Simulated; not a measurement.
# Band gap of CdF2 (fluorite (111) film, 3 layers) from density functionals to GW, part 2 of 2

Aim: the gap of CdF2 (fluorite (111) film, 3 layers) at several levels of theory on one structure, with the time that each takes.

Density functionals, hybrids and G0W0, plane waves, PAW. Known limits of the many-body steps: finite bands, screening cutoff and k mesh; no spin-orbit coupling in G0W0; d shells not analysed; screening cutoff under 40 eV in some runs.

So far. Step 3 (LDA+SOC on the 6×6×1 mesh): Over mesh and listed points the gap is 3.118 eV, from k = (0.233, 0.233, 0.000) to k = Γ. The least direct gap found is 3.354 eV, at k = Γ. On the 6×6×1 mesh alone the same run gives 3.123 eV, so that mesh misses an edge of LDA+SOC: 3.123 − 3.118 = +0.005 eV. LDA+SOC against LDA: 3.118 − 3.123 = −0.005 eV, with the same mesh, set of files (read in its fully relativistic form for the spin-orbit run) and cutoff, and both edges at the same k points.

## Step 5: G0W0@LDA, 6×6×1 mesh, 568 empty bands, screening to 65 eV

G0W0 replaces the xc potential by a self-energy built once from the orbitals of the start. Levels are corrected in the window of bands that the input names, at points of the mesh.

This step: G0W0 on LDA, plane waves, PAW.

input.yaml

```yaml
crystal:
  lattice:
    - [3.809891337, 0.0, 0.0]
    - [-1.9049456685, 3.2994626835, 0.0]
    - [0.0, 0.0, 38.0]
  atoms:
    - { symbol: F, position: [0.6666666667, 0.3333333333, 0.5595581677] }
    - { symbol: Cd, position: [0.0, 0.0, 0.5787404475] }
    - { symbol: F, position: [0.3333333333, 0.6666666667, 0.5976911257] }
    - { symbol: F, position: [0.3333333333, 0.6666666667, 0.4807942624] }
    - { symbol: Cd, position: [0.6666666667, 0.3333333333, 0.5] }
    - { symbol: F, position: [0.0, 0.0, 0.5192057376] }
    - { symbol: F, position: [0.0, 0.0, 0.4023088743] }
    - { symbol: Cd, position: [0.3333333333, 0.6666666667, 0.4212595525] }
    - { symbol: F, position: [0.6666666667, 0.3333333333, 0.4404418323] }
  periodic: [true, true, false]
kpoints:
  mp_grid: { grid: [6, 6, 1] }
hamiltonian:
  xc: lda
scf:
  occupations: { method: fixed }
  convergence: { dr2_threshold: 1.0e-10 }
gw:
  n_empty_bands: 568
  ecut_chi: 65.0
  qp_bands: [v3, c3]
  qp_kpoints: band_edges
  screening: { model: contour_deformation }
```

Command:

```
$ dft run input.yaml --threads 8 --pin off --max-ram 17510MiB --backend cpu --events-out ev --progress --plain --runs-dir out
```

Numbers of over 12 decimals in the logs are rounded to 6 here.

The log of the run:

```text
[...]
Crystal: 9 atoms, lattice volume = 477.683 Å³
Basis set: ecut = 420 eV, 9343 PW (Γ)
Bands: 62, of which v1, the nominal top of the filled ones, is band 51 counted from 1 (50 counted from 0)
Symmetry: 12 space group operations
[...]
k-points: 7 of 36
[...]
6    50     -8.5784   -32.4910     5.8888   -24.9604  0.7577   -10.2795   -10.2201  root
     6    51     -8.3983   -33.6875     5.5126   -26.6024  0.7735   -10.0164    -9.9709  root
     6    52     -1.3162   -11.5838    -3.6301   -17.4455  0.8193     1.0181     0.9154  root ?
     6    53     -1.3162   -11.5838    -3.6301   -17.4455  0.8193     1.0181     0.9154  root ?
     6    54     -0.5323   -12.8523    -3.9605   -19.1506  0.8249     1.8969     1.8055  root
[key lines of the parts left out:]
SCF converged after 11 iterations
Free energy (F): -29118.089818 eV
Fermi energy:    -8.354596 eV
```

Elapsed: 5.7 min, on 8 threads of Arm Neoverse V1, shared host; peak memory 7.6 GiB.

This step gave:

```yaml
bands_summed: 619
plane_waves_in_the_screening_matrix: 619
g0w0_gap_over_the_corrected_points: 6.328 eV
k_of_the_valence_top: 0.1667, 0.3333, 0
k_of_the_conduction_bottom: 0, 0, 0
starting_gap_on_the_mesh: 3.129 eV
z_at_the_valence_top: 0.7720
z_at_the_conduction_bottom: 0.8613
least_direct_g0w0_gap_over_the_corrected_points: 6.739 eV
```

Over all 7 irreducible mesh points the G0W0 gap is 6.328 eV, from k = (0.167, 0.333, 0.000) to k = Γ. The LDA gap of this run on the mesh is 3.129 eV. The two states that bound the G0W0 gap lie that far apart at the start, so the correction of the gap is 6.328 − 3.129 = +3.199 eV. The program marks 2 of the 42 corrected levels as in doubt (energies apart), neither edge state among them.

## Step 6: The ladder

Each gap is the least one over the points named; times are wall times on shared hosts, not benchmarks. A G0W0 time includes the run's own self-consistent start. Runs with listed points see these and the mesh alone, so an edge that moves elsewhere is missed. Rows marked * are further runs, not shown as steps, whose inputs differ from the G0W0 step on the same start in the columns given; solver thresholds can differ too.

```
    level   mesh       files, cutoff  bands summed, screening                         points  gap (eV)            valence top  conduction bottom  least direct gap (eV)     time
      LDA  6×6×1  soft_2 PAW, 420 eV                        -                  mesh and path     3.123  (0.233, 0.233, 0.000)                  Γ                  3.416      6 s
  LDA+SOC  6×6×1  soft_2 PAW, 420 eV                        -         mesh and listed points     3.118  (0.233, 0.233, 0.000)                  Γ                  3.354     30 s
    HSE06  6×6×1  soft_2 PAW, 420 eV                        -         mesh and listed points     5.431  (0.233, 0.233, 0.000)                  Γ                  5.762  1.7 min
G0W0@LDA*  6×6×1  soft_2 PAW, 420 eV               285, 36 eV  all 7 irreducible mesh points     6.978  (0.167, 0.333, 0.000)                  Γ                  7.325     79 s
 G0W0@LDA  6×6×1  soft_2 PAW, 420 eV               619, 65 eV  all 7 irreducible mesh points     6.328  (0.167, 0.333, 0.000)                  Γ                  6.739  5.7 min
```

## Step 7: Outcome

```
LDA, over mesh and path                                         : 3.123 eV
LDA+SOC, over mesh and listed points                            : 3.118 eV
HSE06, over mesh and listed points                              : 5.431 eV
G0W0@LDA (619 bands, 6×6×1), over all 7 irreducible mesh points : 6.328 eV
known limits                                                    : finite bands, screening cutoff and k mesh; no spin-orbit coupling in G0W0; d shells not analysed; screening cutoff under 40 eV in some runs
```

**Reading.** The rows run from 3.118 eV (LDA+SOC) to 6.978 eV (G0W0@LDA (285 bands, 6×6×1)). They differ in bands and screening cutoff of G0W0 and the points over which the gap was sought as well as in level, so only pairs that share these are like for like. LDA+SOC against LDA: 3.118 − 3.123 = −0.005 eV, with the same mesh, set of files (read in its fully relativistic form for the spin-orbit run) and cutoff, and both edges at the same k points. The spin-orbit run sees mesh and listed points alone, so its gap is an upper bound: the coupling can move an edge off these points, and the change over the zone, its sign included where it is small, is not known. HSE06 against LDA: 5.431 − 3.123 = +2.308 eV, with the same mesh, files and cutoff, and both edges at the same k points. G0W0@LDA (619 bands, 6×6×1) moves the gap of its own start on the mesh by 6.328 − 3.129 = +3.199 eV, between the same two levels. Over mesh and path, LDA puts the valence top at k = (0.233, 0.233, 0.000), where no G0W0 correction was computed. The G0W0 gap over the whole zone is therefore not known from this run; at its settings it can only be equal to or under the 6.328 eV found, and no correction is carried over from another point. For the start itself the gap is 3.123 eV over mesh and path and 3.129 eV on the mesh of the G0W0 run. What spin-orbit coupling does to the G0W0 levels was not computed, so no sum with the G0W0 gap is formed. For G0W0@LDA: from 285 bands and 36 eV to 619 bands and 65 eV the gap moves by 6.328 − 6.978 = −0.650 eV; bands and screening cutoff rise together, so their parts are not told apart. Two runs can't test a law of convergence, so the limit is not known. For G0W0@LDA (619 bands, 6×6×1): the program marks 2 of the 42 corrected levels as in doubt (energies apart), neither edge state among them. The G0W0 runs are scalar-relativistic. One-shot GW is known to converge slowly in bands for compounds with shallow d shells. The cell holds Cd; the filling of the d shell and its place against the gap were not analysed here. No pair of G0W0 runs that differ in the mesh alone is shown (6×6×1 is a supercell whose nearest images lie 23 Å apart), so the error from the mesh is not known here. G0W0 is shown with one set of atomic data (soft_2 PAW), so the error from the files is not known here. A screening cutoff under 40 eV is crude: G0W0@LDA with 285 bands at 36 eV.

[Paths, hosts, dates, memory and timing lines, banners, echoed tables and standing remarks are left out of the program output.]

[Logs are printed without paths, hosts, clocks, repeated set-up lines and the standing remarks that a program may print on its own settings, such as how far it seeks lower states.]

[Runs of the session that timed out or met a known fault of the program may be left out.]

[Cells called generated may have been cut or substituted from an entry of the Crystallography Open Database or the Materials Project.]

[Hosts, paths, dates, database ids (printed as entryN), source tags and the programs' standing remarks are cut or masked in the printed files.]
